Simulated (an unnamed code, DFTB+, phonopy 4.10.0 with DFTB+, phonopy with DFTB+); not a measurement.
# LiY (Pm-3m): a ladder of cost for phonons, part 3 of 3

Wanted: phonons of LiY (Pm-3m) from tight binding beside DFT, with their cost.

unnamed code; DFT PBEsol, scalar-relativistic, plane waves, PAW (first level; the others are named where they enter).

So far, highest frequency (cm⁻¹): step 8 (force constants by phonopy, DFTB+ GFN1-xTB) 209.

The structure was built from a prototype and need not be the compound's stable phase.

## Step 10: The level's own cell, DFTB+ GFN1-xTB

Level of this step: GFN1-xTB tight binding, periodic (DFTB+).

A level has its own equilibrium cell, which is sought here; levels that aren't relaxed below take the first one's cell. 

relax.py

```python
import os
import numpy as np
from ase.io import read, write
from ase.units import Rydberg
from ase.calculators.dftb import Dftb
from ase.constraints import FixSymmetry
from ase.optimize import BFGS
from ase.filters import FrechetCellFilter

def calculator(label):
    return Dftb(label=label, directory=label, kpts={'size': (12, 12, 12), 'gamma': True}, Hamiltonian_='xTB', Hamiltonian_Method='GFN1-xTB', Hamiltonian_SCCTolerance=1e-8, Hamiltonian_MaxSCCIterations=200, Hamiltonian_Filling='Fermi { Temperature [K] = 1160 }', Hamiltonian_Mixer='Broyden { MixingParameter = 0.1 }')

atoms = read('POSCAR')
atoms.set_constraint(FixSymmetry(atoms))
atoms.calc = calculator('relax')
opt = BFGS(FrechetCellFilter(atoms), trajectory='relax.traj')
if not opt.run(fmax=0.002, steps=60):
    raise RuntimeError('relaxation not converged')
print('cell', atoms.cell.cellpar().round(4), 'volume per atom', round(atoms.get_volume() / len(atoms), 4))
atoms.set_constraint()
if not os.environ.get('OMPI_COMM_WORLD_RANK', '0').strip('0'):
    write('POSCAR_relaxed', atoms, format='vasp', direct=True, parallel=False)
```

POSCAR

```
Y  Li
 1.0000000000000000
     3.6816344494720767   -0.0000000000000000    0.0000000000000000
    -0.0000000000000000    3.6816344494720767    0.0000000000000000
     0.0000000000000000    0.0000000000000000    3.6816344494720767
 Y   Li 
   1   1
Direct
  0.5000000000000000  0.5000000000000000  0.5000000000000000
  0.0000000000000000  0.0000000000000000 -0.0000000000000000
```

The run is started by

```
OMP_NUM_THREADS=2 python relax.py
```

Output:

```text
[clock times left out]
Step          Energy          fmax
BFGS:    0      -38.118904        0.030490
BFGS:    1      -38.118970        0.035184
BFGS:    2      -38.119622        0.068228
[...]
BFGS:   14      -38.562546        0.008609
BFGS:   15      -38.562571        0.000482
cell [ 4.5478  4.5478  4.5478 90.     90.     90.    ] volume per atom 47.0296
```

The steps of the relaxation:

| step | energy less that of the first step (eV) | volume (Å³) |
| --- | --- | --- |
| 1 | 0.0000 | 49.90 |
| 2 | -0.0001 | 49.94 |
| 3 | -0.0007 | 50.18 |
| 4 | -0.0029 | 50.69 |
| 5 | -0.0106 | 51.82 |
| 6 | -0.0409 | 54.66 |
| 7 | -0.1657 | 63.65 |
| 8 | -0.3208 | 85.92 |
| 9 | -0.4080 | 91.13 |
| 10 | -0.4321 | 96.98 |
| 11 | -0.4400 | 95.60 |
| 12 | -0.4329 | 92.36 |
| 13 | -0.4432 | 94.65 |
| 14 | -0.4437 | 94.27 |
| 15 | -0.4436 | 94.02 |
| 16 | -0.4437 | 94.06 |

| cell as run | before | after | change |
| --- | --- | --- | --- |
| a (Å) | 3.682 | 4.548 | +23.5 % |
| b (Å) | 3.682 | 4.548 | +23.5 % |
| c (Å) | 3.682 | 4.548 | +23.5 % |
| volume (Å³/atom) | 24.95 | 47.03 | +88.5 % |

Final coordinates:

```xyz
2
Lattice="4.5478 0.0000 0.0000 0.0000 4.5478 0.0000 0.0000 0.0000 4.5478" Properties=species:S:1:pos:R:3 pbc="T T T"
Y     2.2739    2.2739    2.2739
Li    0.0000    0.0000    0.0000
```

Numbers from this step:

```yaml
volume_per_atom: 47.03 Å³
```

Its volume is 88.5 % above that of the first level.

## Step 11: Forces on displaced supercells, DFTB+ GFN1-xTB (own cell)

forces.py

```python
import os
import numpy as np
from ase.io import read, write
from ase.units import Rydberg
from ase.calculators.dftb import Dftb
from glob import glob

def calculator(label):
    return Dftb(label=label, directory=label, kpts={'size': (4, 4, 4), 'gamma': True}, Hamiltonian_='xTB', Hamiltonian_Method='GFN1-xTB', Hamiltonian_SCCTolerance=1e-8, Hamiltonian_MaxSCCIterations=200, Hamiltonian_Filling='Fermi { Temperature [K] = 1160 }', Hamiltonian_Mixer='Broyden { MixingParameter = 0.1 }')

forces = []
for name in sorted(glob('POSCAR-*')):
    atoms = read(name, format='vasp')
    atoms.calc = calculator(name.replace('POSCAR', 'disp'))
    forces.append(atoms.get_forces())
    print(name, 'energy', round(atoms.get_potential_energy(), 6), 'eV  largest force', round(float(abs(forces[-1]).max()), 5), 'eV/A', flush=True)
np.save('forces.npy', np.array(forces))
```

POSCAR

```
Y  Li
 1.0000000000000000
     4.5477891000000019    0.0000000000000000    0.0000000000000000
     0.0000000000000000    4.5477891000000019    0.0000000000000000
     0.0000000000000000    0.0000000000000000    4.5477891000000019
 Y   Li 
   1   1
Direct
  0.5000000000000000  0.5000000000000000  0.5000000000000000
  0.0000000000000000  0.0000000000000000  0.0000000000000000
```

displace.py

```python
import phonopy
from phonopy.interface.calculator import read_crystal_structure, write_supercells_with_displacements
cell, info = read_crystal_structure('POSCAR', interface_mode='vasp')
ph = phonopy.Phonopy(cell, supercell_matrix=[3, 3, 3], primitive_matrix='P')
ph.generate_displacements(distance=0.01)
write_supercells_with_displacements('vasp', ph.supercell, ph.supercells_with_displacements)
ph.save('phonopy_disp.yaml')
print(len(ph.supercells_with_displacements), 'displaced supercells of', len(ph.supercell), 'atoms')
```

The run is started by

```
python displace.py
OMP_NUM_THREADS=2 python forces.py
```

Output:

```text
POSCAR-001 energy -1041.189439 eV  largest force 0.00278 eV/A
POSCAR-002 energy -1041.1894 eV  largest force 0.00462 eV/A
```

The largest force components lie between 0.0028 and 0.0046 eV/Å; forces this small want a tight SCF.

## Step 12: Force constants by phonopy, DFTB+ GFN1-xTB (own cell)

phonons.py

```python
import numpy as np
import phonopy

ph = phonopy.load('phonopy_disp.yaml', produce_fc=False, is_nac=False)
f = np.load('forces.npy')
ph.forces = f - f.mean(axis=1, keepdims=True)
ph.produce_force_constants()
ph.symmetrize_force_constants()
ph.run_mesh([3, 3, 3], is_gamma_center=True)
m = ph.get_mesh_dict()
for q, w, x in zip(m['qpoints'], m['weights'], m['frequencies']):
    print('q', np.round(q, 4), 'weight', w, 'THz', np.round(x, 3))
ph.run_mesh([15, 15, 15], is_gamma_center=True)
ph.run_thermal_properties(temperatures=[100, 300], cutoff_frequency=0.05)
for t, F, S, C in zip(*ph.thermal_properties.thermal_properties):
    print(f'T {t:.0f} K  F {F:.3f} kJ/mol  S {S:.3f} J/K/mol  Cv {C:.3f} J/K/mol')
```

The run is started by

```
python phonons.py
```

Output:

```text
<dir> DeprecationWarning: get_mesh_dict() is deprecated. Use the mesh property to access the Mesh result object; its qpoints, weights, frequencies, eigenvectors, and group_velocities attributes replace the dict keys.
  m = ph.get_mesh_dict()
q [0. 0. 0.] weight 1 THz [-2.448 -2.448 -2.448 -0.     0.     0.   ]
q [0.3333 0.     0.    ] weight 6 THz [-2.233 -2.233 -1.3    0.768  0.768 10.055]
q [0.3333 0.3333 0.    ] weight 12 THz [-2.49  -1.608 -0.915  1.088  2.935  7.352]
q [0.3333 0.3333 0.3333] weight 8 THz [-2.676 -2.676 -1.835  0.397  0.397  5.22 ]
T 100 K  F 0.672 kJ/mol  S 23.642 J/K/mol  Cv 16.968 J/K/mol
T 300 K  F -6.528 kJ/mol  S 45.264 J/K/mol  Cv 21.493 J/K/mol
```

Worked out from the results:

* share of modes beyond 3i cm⁻¹ on the dense interpolated mesh: 0.5437
* lowest frequency on the path: -104.6 cm⁻¹
* highest optical zone-centre mode (no LO-TO term): -81.64 cm⁻¹
* lowest optical zone-centre mode: -81.64 cm⁻¹
* lowest mode on the q mesh (acoustic ones at the zone centre apart): -89.26 cm⁻¹

No LO-TO term; unit eigenvectors of the mass-weighted matrix. Modes at Γ, with each element's share of the kinetic energy (negative means imaginary):

| mode | frequency (cm⁻¹) | symmetry | Y % | Li % |
| --- | --- | --- | --- | --- |
| 1 | -81.6 | T1u | 7 | 93 |
| 2 | -81.6 | T1u | 7 | 93 |
| 3 | -81.6 | T1u | 7 | 93 |
| 4 | 0.0 | T1u | 93 | 7 |
| 5 | 0.0 | T1u | 93 | 7 |
| 6 | 0.0 | T1u | 93 | 7 |

Displacements in mode 3 (-81.6 cm⁻¹), the largest set to 1:
```
Y1   0.00  0.00 -0.08
Li2  0.00  0.00  1.00
```

Frequencies (cm⁻¹) at each irreducible wavevector; negative means imaginary. Frequencies by wavevector:

| q (fractions) | star | mode 1 | mode 2 | mode 3 | mode 4 | mode 5 | mode 6 |
| --- | --- | --- | --- | --- | --- | --- | --- |
| 0 0 0 | 1 | -81.64 | -81.64 | -81.64 | 0 | 0 | 0 |
| 0.3333 0 0 | 6 | -74.48 | -74.48 | -43.36 | 25.63 | 25.63 | 335.4 |
| 0.3333 0.3333 0 | 12 | -83.06 | -53.63 | -30.52 | 36.29 | 97.89 | 245.2 |
| 0.3333 0.3333 0.3333 | 8 | -89.26 | -89.26 | -61.22 | 13.25 | 13.25 | 174.1 |

Phonopy, no LO-TO term. Phonon branches along the path, in cm⁻¹:

| point | branch 1 | branch 2 | branch 3 | branch 4 | branch 5 | branch 6 |
| --- | --- | --- | --- | --- | --- | --- |
| Γ | -82 | -82 | -82 | 0 | 0 | 0 |
| halfway | -77 | -77 | -41 | 20 | 20 | 270 |
| X | -72 | -72 | -45 | 31 | 31 | 390 |
| halfway | -98 | -43 | -36 | 36 | 93 | 284 |
| M | -105 | -105 | 41 | 51 | 128 | 128 |
| halfway | -62 | -60 | -29 | 30 | 59 | 271 |
| Γ | -82 | -82 | -82 | 0 | 0 | 0 |
| halfway | -69 | -69 | -20 | -16 | -16 | 250 |
| R | -96 | -96 | -96 | -51 | -51 | -51 |
| halfway | -91 | -90 | -42 | -39 | 109 | 204 |
| X | -72 | -72 | -45 | 31 | 31 | 390 |
| jump to R | -96 | -96 | -96 | -51 | -51 | -51 |
| halfway | -104 | -104 | -58 | -21 | 87 | 87 |
| M | -105 | -105 | 41 | 51 | 128 | 128 |

The phonon branches as a text plot (rows in cm⁻¹):

```
    379 |      ***                                      **
    359 |     *   *                                    *
    338 |
    317 |          *
    297 |    *                                        *
    276 |   *               *
    256 |           *        *        ***            *
    235 |                  *  *
    215 |            *    *          *   *          *
    194 |  *
    173 |                *     *          *
    153 |             *             *              *
    132 |             ***                  *                   **
    112 |           **   **     *                 ****        *
     91 |                  **                     *   *      *
     70 | *        *                        **   *          *
     50 |         *   ****         *                   *       **
     29 |*  **********   ******  *    **        *      *** *  **
      9 |***     **            ****  *   **           *
    -12 |           *        ***** **   *  *         *       **
    -33 | ****     *       ** ***    *** *  ***     *** *   *
    -53 |     ***  **      ***** * *  **  *   ******     *** *
    -74 |**********  *   *************  ** *      *   ****  *
    -94 |         *********               *************   *******
         Γ      X      M          Γ            R        X|R     M
```

The phonon density of states has structure finer than the step of the table below, so its rows give means over 20 cm⁻¹, whole bins alone (the curve runs from -113 to 408 cm⁻¹). Peaks (cm⁻¹: height): Li -70.8: 0.0409, 106.4: 0.0115, 263.8: 0.0111; Y -80.6: 0.0200, -54.4: 0.0188, -34.7: 0.0359, 30.9: 0.0361.

Phonopy on the run's constants, 13x13x13 mesh, Gaussian sigma 3.7 cm-1. Phonon density of states against wavenumber; means over each step; values in 1/cm⁻¹/cell:

| wavenumber (cm⁻¹) | Li | Y |
| --- | --- | --- |
| -100 | 0.0123 | 0.0138 |
| -80 | 0.0287 | 0.0179 |
| -60 | 0.0215 | 0.0143 |
| -40 | 0.00749 | 0.0254 |
| -20 | 0.00285 | 0.0161 |
| 0 | 0.00110 | 0.00333 |
| 20 | 0.00280 | 0.0272 |
| 40 | 0.00417 | 0.0165 |
| 60 | 0.00514 | 0.00338 |
| 80 | 0.00707 | 0.00393 |
| 100 | 0.00922 | 0.00423 |
| 120 | 0.00430 | 0.00187 |
| 140 | 0.00243 | 6.2e-4 |
| 160 | 0.00175 | 2.7e-4 |
| 180 | 0.00387 | 3.7e-4 |
| 200 | 0.00271 | 1.9e-4 |
| 220 | 0.00358 | 1.5e-4 |
| 240 | 0.00495 | 1.7e-4 |
| 260 | 0.00833 | 1.6e-4 |
| 280 | 0.00459 | 7.2e-5 |
| 300 | 0.00436 | 3.8e-5 |
| 320 | 0.00236 | 1.1e-5 |
| 340 | 0.00227 | 8.8e-6 |
| 360 | 0.00128 | 0 |
| 380 | 7.2e-4 | 0 |

The thermal lines of the log leave the imaginary modes out and are not taken as results.

The top of the spectrum, reached at another wavevector, goes from 345 cm⁻¹ in the first level to 390 cm⁻¹, in a cell 88.5 % larger. An imaginary mode of 89i cm⁻¹ appears.

## Step 13: The two compared: unnamed-code PBEsol and DFTB+ GFN1-xTB (own cell)

Modes are paired by rank here, not by symmetry.

Worked out from the results:

```yaml
root_mean_square_difference: 234.8 cm⁻¹
largest_difference: 413.6 cm⁻¹
root_mean_square_difference_on_the_path: 204.8 cm⁻¹
largest_difference_on_the_path: 352.6 cm⁻¹
```

The 12 of 21 modes that differ most. Frequencies side by side:

| q (reciprocal lattice) | mode | unnamed-code PBEsol (cm⁻¹) | DFTB+ GFN1-xTB (own cell) (cm⁻¹) |
| --- | --- | --- | --- |
| 0 0 0 | 4 | 332 | -81.64 |
| 0 0 0 | 5 | 332 | -81.64 |
| 0 0 0 | 6 | 332 | -81.64 |
| 0 0 0.3333 | 4 | 296.3 | 25.63 |
| 0 0 0.3333 | 5 | 326 | 25.63 |
| 0 0.3333 0.3333 | 4 | 285.1 | 36.29 |
| 0 0.3333 0.3333 | 5 | 292.6 | 97.89 |
| 0.3333 0.3333 0.3333 | 1 | 85.98 | -89.26 |
| 0.3333 0.3333 0.3333 | 2 | 107.1 | -89.26 |
| 0.3333 0.3333 0.3333 | 3 | 107.1 | -61.22 |
| 0.3333 0.3333 0.3333 | 4 | 283.9 | 13.25 |
| 0.3333 0.3333 0.3333 | 5 | 283.9 | 13.25 |

Lines: unnamed-code PBEsol. The phonon branches at the labelled points (cm⁻¹):

| point | branch 1 | branch 2 | branch 3 | branch 4 | branch 5 | branch 6 |
| --- | --- | --- | --- | --- | --- | --- |
| Γ | 0 | 0 | 0 | 332 | 332 | 332 |
| halfway | 59 | 59 | 78 | 308 | 328 | 328 |
| X | 84 | 84 | 101 | 285 | 324 | 324 |
| halfway | 73 | 77 | 88 | 280 | 299 | 334 |
| M | 60 | 66 | 66 | 274 | 274 | 345 |
| halfway | 54 | 68 | 100 | 299 | 307 | 331 |
| Γ | 0 | 0 | 0 | 332 | 332 | 332 |
| halfway | 86 | 86 | 86 | 298 | 298 | 314 |
| R | 128 | 128 | 128 | 268 | 268 | 268 |
| halfway | 65 | 98 | 108 | 275 | 298 | 310 |
| X | 84 | 84 | 101 | 285 | 324 | 324 |
| R | 128 | 128 | 128 | 268 | 268 | 268 |
| halfway | 100 | 101 | 101 | 271 | 271 | 309 |
| M | 60 | 66 | 66 | 274 | 274 | 345 |

The same for DFTB+ GFN1-xTB (own cell):

| point | branch 1 | branch 2 | branch 3 | branch 4 | branch 5 | branch 6 |
| --- | --- | --- | --- | --- | --- | --- |
| Γ | -82 | -82 | -82 | 0 | 0 | 0 |
| X | -72 | -72 | -45 | 31 | 31 | 390 |
| M | -105 | -105 | 41 | 51 | 128 | 128 |
| Γ | -82 | -82 | -82 | 0 | 0 | 0 |
| R | -96 | -96 | -96 | -51 | -51 | -51 |
| X | -72 | -72 | -45 | 31 | 31 | 390 |
| R | -96 | -96 | -96 | -51 | -51 | -51 |
| M | -105 | -105 | 41 | 51 | 128 | 128 |

The first set of phonon branches as a text plot (rows in cm⁻¹):

```
    379 |
    359 |
    338 |****      ******************                          **
    317 |  ********          ****   *****           ******   **
    297 |    **    ***     **          *****      ****      *
    276 |      *************              ***********************
    256 |
    235 |
    215 |
    194 |
    173 |
    153 |
    132 |                                   ******        *
    112 |                                 ***   ******     **
     91 |    ********     *****       ******      * ******   **
     70 |   ***    *********** *     * *           ** **       **
     50 |  **          *     ****   ***              *
     29 | *                   **** **
      9 |*                      ****
    -12 |
    -33 |
    -53 |
    -74 |
    -94 |
         Γ      X      M          Γ            R         R      M
```

Differences on the mesh leave out the acoustic modes at Γ and count each listed wavevector once.

The largest difference on the solved modes is 413.6 cm⁻¹, 120 % of the first level's highest frequency, between 332 and 82i cm⁻¹ as paired by rank.

## Step 14: The level's own cell, DFTB+ GFN2-xTB

A level has its own equilibrium cell, which is sought here; levels that aren't relaxed below take the first one's cell. Extended tight binding keeps a minimal basis and fitted matrix elements, to save cost against DFT; its parameters were fitted to molecules.

This step: GFN2-xTB tight binding, periodic (DFTB+ 25.1).

Edit relax.py of step 10 so:

```diff
@@ -10,3 +10,3 @@
 def calculator(label):
-    return Dftb(label=label, directory=label, kpts={'size': (12, 12, 12), 'gamma': True}, Hamiltonian_='xTB', Hamiltonian_Method='GFN1-xTB', Hamiltonian_SCCTolerance=1e-8, Hamiltonian_MaxSCCIterations=200, Hamiltonian_Filling='Fermi { Temperature [K] = 1160 }', Hamiltonian_Mixer='Broyden { MixingParameter = 0.1 }')
+    return Dftb(label=label, directory=label, kpts={'size': (12, 12, 12), 'gamma': True}, Hamiltonian_='xTB', Hamiltonian_Method='GFN2-xTB', Hamiltonian_SCCTolerance=1e-8, Hamiltonian_MaxSCCIterations=200, Hamiltonian_Filling='Fermi { Temperature [K] = 1160 }', Hamiltonian_Mixer='Broyden { MixingParameter = 0.1 }')
```

POSCAR

```
Y  Li
 1.0000000000000000
     3.6816344494720767   -0.0000000000000000    0.0000000000000000
    -0.0000000000000000    3.6816344494720767    0.0000000000000000
     0.0000000000000000    0.0000000000000000    3.6816344494720767
 Y   Li 
   1   1
Direct
  0.5000000000000000  0.5000000000000000  0.5000000000000000
  0.0000000000000000  0.0000000000000000 -0.0000000000000000
```

The run is started by

```
OMP_NUM_THREADS=2 python relax.py
```

Output:

```text

```

The run was cut off at its time limit.

The time allotted to this level ran out, so this level gives no phonons.

## Step 15: Forces on displaced supercells: too few charge iterations

One setting is spoiled on purpose, to see what the program and the frequencies make of it.

This step: GFN1-xTB tight binding, periodic (DFTB+ 25.1).

Edit forces.py of step 11 so:

```diff
@@ -8,3 +8,3 @@
 def calculator(label):
-    return Dftb(label=label, directory=label, kpts={'size': (4, 4, 4), 'gamma': True}, Hamiltonian_='xTB', Hamiltonian_Method='GFN1-xTB', Hamiltonian_SCCTolerance=1e-8, Hamiltonian_MaxSCCIterations=200, Hamiltonian_Filling='Fermi { Temperature [K] = 1160 }', Hamiltonian_Mixer='Broyden { MixingParameter = 0.1 }')
+    return Dftb(label=label, directory=label, kpts={'size': (4, 4, 4), 'gamma': True}, Hamiltonian_='xTB', Hamiltonian_Method='GFN1-xTB', Hamiltonian_SCCTolerance=1e-8, Hamiltonian_MaxSCCIterations=5, Hamiltonian_Filling='Fermi { Temperature [K] = 1160 }', Hamiltonian_Mixer='Broyden { MixingParameter = 0.1 }')
```

POSCAR is that of step 14.

displace.py is that of step 11.

The run is started by

```
python displace.py
OMP_NUM_THREADS=2 python forces.py
```

Output:

```text
Note: The following floating-point exceptions are signalling: IEEE_INVALID_FLAG IEEE_DIVIDE_BY_ZERO IEEE_OVERFLOW_FLAG IEEE_UNDERFLOW_FLAG IEEE_DENORMAL
ERROR STOP
ase.calculators.calculator.CalculationFailed: Calculator "dftb" failed with command "dftb+ > disp-001.out" failed in <dir> with error code 1
```

The run ended with an error: “ase.calculators.calculator.CalculationFailed”.

The fault: too few charge iterations.

## Step 16: The ladder

Results are set side by side.

No LO-TO term in any row. Ladder, by row:

| level | volume (Å³/atom) | highest (cm⁻¹) | mean of the real modes (cm⁻¹) | deepest imaginary point, path included (cm⁻¹; 0: none) | zero-point energy (eV/cell) | CPU time (s) |
| --- | --- | --- | --- | --- | --- | --- |
| unnamed-code PBEsol | 24.95 | 344.8 | 192.5 | 0 | 0.07158 | 171.2 |
| DFTB+ GFN1-xTB | 24.95 | 209.3 | 142.2 | -76.7 | – | – |
| DFTB+ GFN1-xTB (own cell) | 47.03 | 389.5 | 118.1 | -104.6 | – | – |

The highest mode spans 209.3 to 389.5 cm⁻¹ over the rows.

## Step 17: Summary of results

```yaml
space_group_after_relaxation: Pm-3m
volume_per_atom: 25.0 Å³
highest_optical_zone_centre_mode_no_lo_to_term_first_level: 332.0 cm⁻¹
lowest_mode_on_the_q_mesh_acoustic_ones_at_the_zone_centre_apart_first_level: 64.4 cm⁻¹
zero_point_energy_per_atom_first_level: 35.8 meV
heat_capacity_at_300_k_first_level: 22.8 J/(mol atoms K)
highest_frequency_dft_pbesol: 344.8 cm⁻¹
highest_frequency_dftb_gfn1_xtb: 209.3 cm⁻¹
highest_frequency_dftb_gfn1_xtb_own_cell: 389.5 cm⁻¹
```

**Reading.** In the first level's cell, DFTB+ GFN1-xTB misses unnamed-code PBEsol by 37 % of its highest frequency (root mean square). Each in its own relaxed cell, DFTB+ GFN1-xTB misses unnamed-code PBEsol by 68 % of its highest frequency (root mean square). With unnamed-code PBEsol, LiY is stable on the wavevectors solved, and its spectrum reaches 345 cm⁻¹. Imaginary modes count as negative numbers here; near zero a small change of the force constants moves a frequency far, so these shares overstate differences in soft modes and another measure could rank the levels otherwise. Where modes are paired by rank, a crossing of modes can hide larger changes than these shares show. No phonons were obtained from DFTB+ GFN2-xTB. On stability, DFTB+ GFN1-xTB and DFTB+ GFN1-xTB (own cell) disagree with the reference. Fitted and semiempirical models are trusted only near the systems that they were fitted to. These are harmonic frequencies at zero temperature: anharmonic shifts and linewidths and thermal expansion are left out. In a metal the frequencies hang on the k mesh and the smearing, most of all near Kohn anomalies. The structure is a hypothetical one, built on a prototype.

[Host names and launcher messages were left out of these logs when they were recorded.]

[Logs are printed without paths, hosts, clocks, repeated set-up lines and the standing remarks that a program may print on its own settings, such as how far it seeks lower states.]

[Hosts, paths, dates, database ids (printed as entryN), source tags and the programs' standing remarks are cut or masked in the printed files.]
